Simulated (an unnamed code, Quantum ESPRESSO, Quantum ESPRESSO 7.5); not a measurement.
**The work function of Os(0001), 4 layers, one monolayer of Na on top sites, level by level**

How much energy does it take to lift an electron out of Os(0001), 4 layers, one monolayer of Na on top sites, and how far do the settings matter?

Program: Quantum ESPRESSO 7.5. Level of theory: plane-wave DFT, PBE, GBRV ultrasoft pseudopotentials (geometry and cross-check by the unnamed code with PAW datasets; geometry under PBE). Results are calculated unless marked as measured.

## Step 1: Set-up

The cell holds 5 atoms: 4 Os and 1 Na. Cell: a = 2.740 Å, b = 2.740 Å, c = 25.490 Å, α = 90.0°, β = 90.0°, γ = 60.0°. It derives from Os. Vacuum lies along c.

## Step 2: Geometry from the unnamed code

A relaxation in the unnamed code fixes the structure of this slab for the runs on it.

input.yaml

```yaml
crystal:
  lattice:
    - [2.74, 0.0, 0.0]
    - [1.37, 2.3729096064, 0.0]
    - [0.0, 0.0, 25.48969]
  atoms:
    - { symbol: Os, position: [0.6666666667, 0.6666666667, 0.3256218495] }
    - { symbol: Os, position: [0.0, 0.0, 0.4104887113] }
    - { symbol: Os, position: [0.6666666667, 0.6666666667, 0.4953555732] }
    - { symbol: Os, position: [0.0, 0.0, 0.580222435] }
    - { symbol: Na, position: [0.0, 0.0, 0.7018402342] }
kpoints:
  mp_grid: { grid: [12, 12, 1] }
hamiltonian:
  xc: pbe
scf:
  occupations: { method: fermi_dirac, width: 0.1 }
  convergence: { dr2_threshold: 1.0e-08 }
efield:
  axis: 3
  dipole_correction: true
  ramp_position: 0.97
  ramp_width: 0.04
relax:
  f_tol: 0.01
  constraints: [{ sites: [0, 1] }]
output:
  write_potential: true
  write_density: true
  volumetric_format: npy
```

Started as:

```sh
dft run input.yaml --threads 4 --pin off --max-ram 8192MiB --backend cpu --events-out ev --progress --plain --runs-dir out
```

Numbers of over 12 decimals in the logs are rounded to 6 here.

Output:

```text
Engine: dft, aarch64-unknown-linux-gnu
Pseudopotentials: kind: paw
Pseudopotential: Os, paw, valence charge 16, recommended cutoff 420 eV (normal), Os.paw
Pseudopotential: Na, paw, valence charge 9, recommended cutoff 420 eV (normal), Na.paw
Functional definition: PBE
  parameter kappa = 0.804
  parameter beta = 0.066725
  exchange = pbe_x(kappa = kappa, mu = beta*pi^2/3)
  correlation = pbe_c(beta = beta)
Crystal: 5 atoms, lattice volume = 165.728 Å³
Basis set: ecut = 420 eV, 3235 PW (Γ), exchange–correlation on 40×40×360 points (8 copies of the dense FFT grid, shifted against one another)
Bands: 44, of which v1, the nominal top of the filled ones, is band 37 counted from 1 (36 counted from 0)
Symmetry: 6 space group operations
Space group: P3m1 (ITA 156), of the structure as read, at distance tolerance 5.5e-5 Å
k-points: 19 of 144 (time reversal used)
Non-local potential: Os, projectors of the file, l = 0: 3, l = 1: 2, l = 2: 2, l = 3: 1
Non-local potential: Na, projectors of the file, l = 0: 3, l = 1: 2, l = 2: 1
PAW form: soft (Blöchl's): semilocal exchange-correlation on the pseudo side does not see the compensation charge
PAW one-centre angular grid: Os, 590 points (default); XC on 64 Gauss nodes
PAW one-centre angular grid: Na, 110 points (default); XC on 64 Gauss nodes
Initial density: superposition of atomic densities (neutral atoms: chi_scale 0, normalization atom), corrected by the library's trained network
Initial wavefunctions: pseudopotential atomic-orbital guess
Functional: x = pbe(κ = 0.804, μ = 0.219515), c = pbe(β = 0.066725)
SCF iter   1: F=—  HF=-47022.238738 eV  |F-HF|=—  |Δ(HF+E_count)|=         —  Δρ=1.49e-2  dr2=1.59e1  ethr=1.77e-3  p=0.117 e·Å  D=1.28e-1 V/Å  ΔV_dip=-3.26 eV  dr2_dipole=1.31e1  V_vac-E_F(+/−)=2.39/5.67 eV  ⟨swp⟩=7.9  Hψ=3650  notcnv=0
efield: sawtooth ramp at fractional position 0.9700 (set: `efield.ramp_position`, or a place that a band, a saddle search or an elastic batch's reference lends), width 0.0400; the density the first Hamiltonian is built on has a dipole p = 0.117 e·Å; the dipole correction subtracts the counter field D = 1.28e-1 V/Å, which shifts the + side's vacuum level by -3.26 eV against the − side's; the planar-averaged density in the ramp window peaks in size at 4.2e-4 e/Å³
preconditioner: auto → LDOS  [metal: Δε(μ)=0.043 eV  Ē_g=5.439 eV  σ=0.100 eV  W_gap=0.11  n_scr=18 (ndim 8)  ℏωp=16.6 eV  f_vac=0.488  D(μ)=3.80/eV (n_scr^D=16)  β→1.0]
SCF iter   2: F=—  HF=-47021.878365 eV  |F-HF|=—  |Δ(HF+E_count)|=   3.60e-1  Δρ=3.44e-3  dr2=4.31e-2  ethr=1.77e-3  p=0.063 e·Å  D=6.86e-2 V/Å  ΔV_dip=-1.75 eV  dr2_dipole=2.58e-3  V_vac-E_F(+/−)=3.62/5.37 eV  ⟨swp⟩=1.9  Hψ=1059  notcnv=0
SCF iter   3: F=—  HF=-47021.882335 eV  |F-HF|=—  |Δ(HF+E_count)|=   3.97e-3  Δρ=2.17e-3  dr2=2.25e-2  ethr=5.90e-5  p=0.064 e·Å  D=7.03e-2 V/Å  ΔV_dip=-1.79 eV  dr2_dipole=9.16e-3  V_vac-E_F(+/−)=3.64/5.44 eV  ⟨swp⟩=3.2  Hψ=1830  notcnv=0
SCF iter   4: F=—  HF=-47021.879371 eV  |F-HF|=—  |Δ(HF+E_count)|=   2.96e-3  Δρ=7.06e-4  dr2=4.07e-3  ethr=3.08e-5  p=0.062 e·Å  D=6.75e-2 V/Å  ΔV_dip=-1.72 eV  dr2_dipole=2.57e-3  V_vac-E_F(+/−)=3.67/5.39 eV  ⟨swp⟩=2.0  Hψ=1129  notcnv=0
SCF iter   5: F=—  HF=-47021.879188 eV  |F-HF|=—  |Δ(HF+E_count)|=   1.83e-4  Δρ=1.71e-4  dr2=2.91e-4  ethr=5.58e-6  p=0.061 e·Å  D=6.64e-2 V/Å  ΔV_dip=-1.69 eV  dr2_dipole=1.58e-4  V_vac-E_F(+/−)=3.69/5.38 eV  ⟨swp⟩=2.2  Hψ=1154  notcnv=0
SCF iter   6: F=—  HF=-47021.879159 eV  |F-HF|=—  |Δ(HF+E_count)|=   2.90e-5  Δρ=5.80e-5  dr2=1.50e-5  ethr=3.99e-7  p=0.060 e·Å  D=6.57e-2 V/Å  ΔV_dip=-1.68 eV  dr2_dipole=2.44e-6  V_vac-E_F(+/−)=3.70/5.38 eV  ⟨swp⟩=2.7  Hψ=1261  notcnv=0
SCF iter   7: F=—  HF=-47021.879200 eV  |F-HF|=—  |Δ(HF+E_count)|=   4.13e-5  Δρ=2.23e-5  dr2=3.63e-6  ethr=2.06e-8  p=0.060 e·Å  D=6.54e-2 V/Å  ΔV_dip=-1.67 eV  dr2_dipole=1.11e-7  V_vac-E_F(+/−)=3.71/5.37 eV  ⟨swp⟩=2.9  Hψ=1434  notcnv=0
SCF iter   8: F=—  HF=-47021.879207 eV  |F-HF|=—  |Δ(HF+E_count)|=   6.78e-6  Δρ=8.46e-6  dr2=4.47e-7  ethr=4.98e-9  p=0.060 e·Å  D=6.53e-2 V/Å  ΔV_dip=-1.67 eV  dr2_dipole=9.34e-10  V_vac-E_F(+/−)=3.71/5.37 eV  ⟨swp⟩=2.1  Hψ=1187  notcnv=0
SCF iter   9: F=—  HF=-47021.879207 eV  |F-HF|=—  |Δ(HF+E_count)|=   1.36e-7  Δρ=3.38e-6  dr2=6.75e-8  ethr=6.13e-10  p=0.060 e·Å  D=6.53e-2 V/Å  ΔV_dip=-1.66 eV  dr2_dipole=9.92e-12  V_vac-E_F(+/−)=3.71/5.37 eV  ⟨swp⟩=2.6  Hψ=1346  notcnv=0
SCF iter  10: F=-47021.879207 eV  HF=-47021.879207 eV  |F-HF|=1.48e-8  |Δ(HF+E_count)|=   5.68e-9  Δρ=1.07e-6  dr2=3.06e-9  ethr=1.37e-11  p=0.060 e·Å  D=6.53e-2 V/Å  ΔV_dip=-1.66 eV  dr2_dipole=1.45e-11  V_vac-E_F(+/−)=3.71/5.37 eV  ⟨swp⟩=8.5  Hψ=6343  notcnv=0
SCF 1 converged in 10 iterations: F = -47021.879207 eV  dr2 = 3.06e-9
  greatest PAW one-centre occupation: 1.000 electrons in one spin orbital (limit 2), on the Os atom at site 1 (counted from 0), in its partial waves of l = 0
relax step   1: F+E_penalty+E_count = -47021.87920698 eV  Δ(F+E_penalty+E_count) = +0.000e0 eV  max|allowed force component| = 4.890e-1 eV/Å  Δτ_max = 0.0000 Å  (10 SCF iters, accepted)
Initial density: handed on by an earlier stage of this run
Initial wavefunctions: those handed on with the density
iter 1 solved again at ethr=3.21e-4 eV; its pass at ethr=3.10e-3 eV (dr2=2.34e-1 eV) is discarded
SCF iter   1: F=—  HF=-47021.911453 eV  |F-HF|=—  |Δ(HF+E_count)|=         —  Δρ=3.43e-3  dr2=2.52e-1  ethr=3.21e-4  p=0.060 e·Å  D=6.53e-2 V/Å  ΔV_dip=-1.66 eV  dr2_dipole=5.20e-2  V_vac-E_F(+/−)=3.72/5.38 eV  ⟨swp⟩=1.7  Hψ=3118  notcnv=0
efield: sawtooth ramp at fractional position 0.9700 (set: `efield.ramp_position`, or a place that a band, a saddle search or an elastic batch's reference lends), width 0.0400; the density the first Hamiltonian is built on has a dipole p = 0.060 e·Å; the dipole correction subtracts the counter field D = 6.53e-2 V/Å, which shifts the + side's vacuum level by -1.66 eV against the − side's; the planar-averaged density in the ramp window peaks in size at 8.8e-6 e/Å³
preconditioner: auto → LDOS  [metal: Δε(μ)=0.048 eV  Ē_g=5.587 eV  σ=0.100 eV  W_gap=0.12  n_scr=18 (ndim 8)  ℏωp=16.6 eV  f_vac=0.491  D(μ)=4.05/eV (n_scr^D=16)  β→1.0]
SCF iter   2: F=—  HF=-47021.905892 eV  |F-HF|=—  |Δ(HF+E_count)|=   5.56e-3  Δρ=1.42e-3  dr2=6.21e-3  ethr=3.21e-4  p=0.058 e·Å  D=6.36e-2 V/Å  ΔV_dip=-1.62 eV  dr2_dipole=1.07e-4  V_vac-E_F(+/−)=3.72/5.34 eV  ⟨swp⟩=1.8  Hψ=914  notcnv=0
[...]
preconditioner: auto → LDOS  [metal: Δε(μ)=0.061 eV  Ē_g=5.594 eV  σ=0.100 eV  W_gap=0.15  n_scr=18 (ndim 8)  ℏωp=16.6 eV  f_vac=0.494  D(μ)=3.96/eV (n_scr^D=16)  β→1.0]
SCF iter   2: F=—  HF=-47021.910476 eV  |F-HF|=—  |Δ(HF+E_count)|=   3.38e-4  Δρ=7.95e-4  dr2=3.16e-3  ethr=3.24e-5  p=0.058 e·Å  D=6.36e-2 V/Å  ΔV_dip=-1.62 eV  dr2_dipole=1.93e-5  V_vac-E_F(+/−)=3.74/5.37 eV  ⟨swp⟩=2.0  Hψ=1279  notcnv=0
SCF iter   3: F=—  HF=-47021.909938 eV  |F-HF|=—  |Δ(HF+E_count)|=   5.37e-4  Δρ=3.98e-4  dr2=8.69e-4  ethr=4.33e-6  p=0.058 e·Å  D=6.33e-2 V/Å  ΔV_dip=-1.61 eV  dr2_dipole=2.68e-5  V_vac-E_F(+/−)=3.74/5.36 eV  ⟨swp⟩=3.3  Hψ=1689  notcnv=0
SCF iter   4: F=—  HF=-47021.909744 eV  |F-HF|=—  |Δ(HF+E_count)|=   1.94e-4  Δρ=9.80e-5  dr2=4.36e-5  ethr=1.19e-6  p=0.058 e·Å  D=6.35e-2 V/Å  ΔV_dip=-1.62 eV  dr2_dipole=1.19e-6  V_vac-E_F(+/−)=3.74/5.36 eV  ⟨swp⟩=2.5  Hψ=1257  notcnv=0
SCF iter   5: F=—  HF=-47021.909720 eV  |F-HF|=—  |Δ(HF+E_count)|=   2.42e-5  Δρ=1.67e-5  dr2=1.27e-6  ethr=5.97e-8  p=0.058 e·Å  D=6.35e-2 V/Å  ΔV_dip=-1.62 eV  dr2_dipole=5.27e-8  V_vac-E_F(+/−)=3.74/5.36 eV  ⟨swp⟩=2.6  Hψ=1543  notcnv=0
SCF iter   6: F=—  HF=-47021.909738 eV  |F-HF|=—  |Δ(HF+E_count)|=   1.79e-5  Δρ=4.56e-6  dr2=6.39e-8  ethr=1.74e-9  p=0.058 e·Å  D=6.35e-2 V/Å  ΔV_dip=-1.62 eV  dr2_dipole=1.80e-11  V_vac-E_F(+/−)=3.74/5.36 eV  ⟨swp⟩=2.5  Hψ=1357  notcnv=0
SCF iter   7: F=-47021.909738 eV  HF=-47021.909738 eV  |F-HF|=2.44e-9  |Δ(HF+E_count)|=   2.81e-8  Δρ=1.21e-6  dr2=4.86e-9  ethr=1.37e-11  p=0.058 e·Å  D=6.35e-2 V/Å  ΔV_dip=-1.62 eV  dr2_dipole=2.97e-11  V_vac-E_F(+/−)=3.74/5.36 eV  ⟨swp⟩=10.8  Hψ=6367  notcnv=0
SCF 3 converged in 7 iterations: F = -47021.909738 eV  dr2 = 4.86e-9
relax step   3: F+E_penalty+E_count = -47021.90973764 eV  Δ(F+E_penalty+E_count) = -5.653e-3 eV  max|allowed force component| = 4.411e-2 eV/Å  Δτ_max = 0.0312 Å  (7 SCF iters, accepted)
SCF iter   1: F=—  HF=-47021.909884 eV  |F-HF|=—  |Δ(HF+E_count)|=         —  Δρ=3.04e-4  dr2=1.41e-3  ethr=1.38e-5  p=0.058 e·Å  D=6.35e-2 V/Å  ΔV_dip=-1.62 eV  dr2_dipole=4.82e-4  V_vac-E_F(+/−)=3.74/5.36 eV  ⟨swp⟩=2.0  Hψ=1492  notcnv=0
efield: sawtooth ramp at fractional position 0.9700 (set: `efield.ramp_position`, or a place that a band, a saddle search or an elastic batch's reference lends), width 0.0400; the density the first Hamiltonian is built on has a dipole p = 0.058 e·Å; the dipole correction subtracts the counter field D = 6.35e-2 V/Å, which shifts the + side's vacuum level by -1.62 eV against the − side's; the planar-averaged density in the ramp window peaks in size at 7.4e-6 e/Å³
preconditioner: auto → LDOS  [metal: Δε(μ)=0.055 eV  Ē_g=5.587 eV  σ=0.100 eV  W_gap=0.14  n_scr=18 (ndim 8)  ℏωp=16.6 eV  f_vac=0.494  D(μ)=3.99/eV (n_scr^D=16)  β→1.0]
SCF iter   2: F=—  HF=-47021.909859 eV  |F-HF|=—  |Δ(HF+E_count)|=   2.44e-5  Δρ=1.18e-4  dr2=9.78e-5  ethr=1.93e-6  p=0.058 e·Å  D=6.34e-2 V/Å  ΔV_dip=-1.62 eV  dr2_dipole=1.31e-5  V_vac-E_F(+/−)=3.74/5.36 eV  ⟨swp⟩=1.4  Hψ=1012  notcnv=0
SCF iter   3: F=—  HF=-47021.909856 eV  |F-HF|=—  |Δ(HF+E_count)|=   3.04e-6  Δρ=1.06e-4  dr2=7.95e-5  ethr=1.34e-7  p=0.058 e·Å  D=6.34e-2 V/Å  ΔV_dip=-1.62 eV  dr2_dipole=1.25e-6  V_vac-E_F(+/−)=3.74/5.36 eV  ⟨swp⟩=3.2  Hψ=1749  notcnv=0
SCF iter   4: F=—  HF=-47021.909840 eV  |F-HF|=—  |Δ(HF+E_count)|=   1.62e-5  Δρ=1.17e-5  dr2=4.82e-7  ethr=1.09e-7  p=0.058 e·Å  D=6.34e-2 V/Å  ΔV_dip=-1.62 eV  dr2_dipole=3.97e-8  V_vac-E_F(+/−)=3.74/5.36 eV  ⟨swp⟩=2.1  Hψ=1211  notcnv=0
SCF iter   5: F=—  HF=-47021.909856 eV  |F-HF|=—  |Δ(HF+E_count)|=   1.62e-5  Δρ=4.06e-6  dr2=5.19e-8  ethr=6.60e-10  p=0.058 e·Å  D=6.34e-2 V/Å  ΔV_dip=-1.62 eV  dr2_dipole=2.19e-9  V_vac-E_F(+/−)=3.74/5.36 eV  ⟨swp⟩=2.9  Hψ=1637  notcnv=0
SCF iter   6: F=-47021.909856 eV  HF=-47021.909856 eV  |F-HF|=5.05e-9  |Δ(HF+E_count)|=   1.82e-8  Δρ=1.61e-6  dr2=6.57e-9  ethr=1.37e-11  p=0.058 e·Å  D=6.34e-2 V/Å  ΔV_dip=-1.62 eV  dr2_dipole=7.77e-14  V_vac-E_F(+/−)=3.74/5.36 eV  ⟨swp⟩=10.7  Hψ=6072  notcnv=0
SCF 4 converged in 6 iterations: F = -47021.909856 eV  dr2 = 6.57e-9
relax step   4: F+E_penalty+E_count = -47021.90985622 eV  Δ(F+E_penalty+E_count) = -1.186e-4 eV  max|allowed force component| = 6.577e-3 eV/Å  Δτ_max = 0.0062 Å  (6 SCF iters, accepted)
NSCF: frozen V_eff on 19 k-points
the band table was solved once a step of the walk had ended and its energy, with any forces and stress, was formed, with the checks that follow a solve (3761 applications of the Hamiltonian). They found nothing against the state; the energy, forces and stress were not computed again (output.eigenvalues in the input reference)
WARN: The output density's exchange-correlation potential varies sharply where the density is thin. Do not read a vacuum level from v_tot or v_xc, or from such a field of the output density. On a cell that repeats whose density bears no net charge and no dipole along the vacuum's axis use v_es (v_loc + v_h of the components); under efield.dipole_correction with no amplitude use v_es + v_field, which holds any externa [...]
SCF converged after 6 iterations
Free energy (F): -47021.909856 eV
Harris-Foulkes:  -47021.909856 eV  (|F-HF|=5.05e-9)
Internal energy: -47021.778283 eV  (E = F + TS)
E sigma→0 (E₀):  -47021.844070 eV
Entropy (-TS):   -0.131573 eV (-26.315 meV/atom)
Fermi energy:    6.978255 eV
Dipole field:    D = 0.063418 V/Å  (p = 0.058083 e·Å, saw-weighted, corrected)
Work function:   Φ+ = 3.7437 eV   Φ− = 5.3603 eV
Levels:          The Fermi level and band energies are counted from a zero that moves with the ramp; work functions are not
--- Per-component energies (eV) ---
  E_band       = -1661.924216
  E_kinetic    = 2364.976678
  E_local      = -113895.073813  (includes V_loc(G=0)·N_el)
  E_nonlocal   = 107.860311
  E_hartree    = 55909.489008
  E_xc         = -1103.114953
  E_vxc        = -1182.636689  (∫ρ·V_xc dr)
  E_paw        = -36309.770006  (= ΣΔE_a)
  E_vpaw       = -876.932179  (= ΣTr[D̂ρ^β])
  E_aug_tail   = -0.000366  (compensation charges beyond the density's cutoff)
  E_efield     = 0.001842  (sawtooth field / dipole correction)
  E_vefield    = 0.901224  (∫n·V_field dr)
  E_ewald      = 45903.853017
  E_smearing   = -0.131573  (= −TS)
  E_closure    = -0.000000  (closes the sum)
  Σ components = -47021.909856   (vs F -47021.909856, Δ=0.00e0)
--- Forces (eV/Å), atoms counted from 1 ---
  atom   1  Os     0.00000000    -0.00000000     0.47392891
  atom   2  Os     0.00000000     0.00000000    -0.46941114
  atom   3  Os    -0.00000000    -0.00000000     0.00270948
  atom   4  Os     0.00000000     0.00000000    -0.00657666
  atom   5  Na     0.00000000     0.00000000    -0.00063653
  max |Σ_I F_I| component: 1.41e-5 eV/Å
--- Band table (eV; the first three rows and the last of 19) ---
  k-point 0: bands = [... 33 lower, 4.7519, 4.7519, 4.7785, 6.1011, 6.1403, 6.1403, 7.0751, 7.3817, ... 3 higher]
  k-point 1: bands = [... 33 lower, 4.7863, 4.8907, 4.9489, 5.8218, 6.0652, 6.1216, 6.4929, 7.3035, ... 3 higher]
  k-point 2: bands = [... 33 lower, 4.7741, 5.1674, 5.3588, 5.5309, 5.9624, 6.1941, 6.5303, 7.1778, ... 3 higher]
  k-point 18: bands = [... 33 lower, 5.5474, 6.2967, 7.6280, 7.8851, 8.0001, 8.5642, 8.6035, 11.5371, ... 3 higher]
--- Relaxed structure (4 steps of the walk, 4 accepted, 0 SCFs on fresh bases) ---
  F+E_penalty+E_count = -47021.90985622 eV   max|allowed force component| = 6.577e-3 eV/Å
  atoms:
    - { symbol: Os, position: [0.666667, 0.666667, 0.3256218495] }
    - { symbol: Os, position: [0, 0, 0.4104887113] }
    - { symbol: Os, position: [0.666667, 0.666667, 0.495550] }
    - { symbol: Os, position: [-9.372252255993074e-19, 0, 0.578861] }
    - { symbol: Na, position: [-5.366854269136133e-18, 0, 0.694046] }
```

It took 13 s on 4 threads of Arm Neoverse V2, shared host; peak memory 0.49 GiB; 48 s of CPU time.

Step by step:

```csv
step,energy less that of the first step (eV),largest force component (eV/Å)
1,0.0000,0.4890
2,-0.0249,0.4682
3,-0.0305,0.0441
4,-0.0306,0.0066
```

Forces are held to the 6 operations that the run works with; a distortion that breaks them can't arise in this run.

The atoms that moved most (Å):

```csv
atom,dx,dy,dz,length
Na5,0.000,0.000,-0.199,0.199
Os4,0.000,0.000,-0.035,0.035
```

Final coordinates:

```xyz
5
Lattice="2.7400 0.0000 0.0000 1.3700 2.3729 0.0000 0.0000 0.0000 25.4897" Properties=species:S:1:pos:R:3
Os    2.7400    1.5819    8.3000
Os    0.0000    0.0000   10.4632
Os    2.7400    1.5819   12.6314
Os    0.0000    0.0000   14.7550
Na    0.0000    0.0000   17.6910
```

The relaxation lowers the energy by 6 meV an atom. Held were the atoms numbered 1 and 2; the forces quoted are those on the free ones.

This step gave:

* free energy: -47021.9099 eV
* energy at zero smearing: -47021.8441 eV
* smearing term TS: 0.1316 eV
* Fermi energy: 6.978 eV
* symmetry operations: 6
* work function of the upper face: 3.744 eV
* work function of the lower face: 5.360 eV
* dipole along the normal: 0.05808 e·Å

(Continued in part 2 of 6.)

[Logs are printed without paths, hosts, clocks, repeated set-up lines and the standing remarks that a program may print on its own settings, such as how far it seeks lower states.]

[Hosts, paths, dates, database ids (printed as entryN), source tags and the programs' standing remarks are cut or masked in the printed files.]

[Maps of the electrostatic potential energy from the unnamed code leave out the sawtooth potential of an applied field or a dipole correction, so their vacuum need not be flat; planar profiles and work functions include it.]
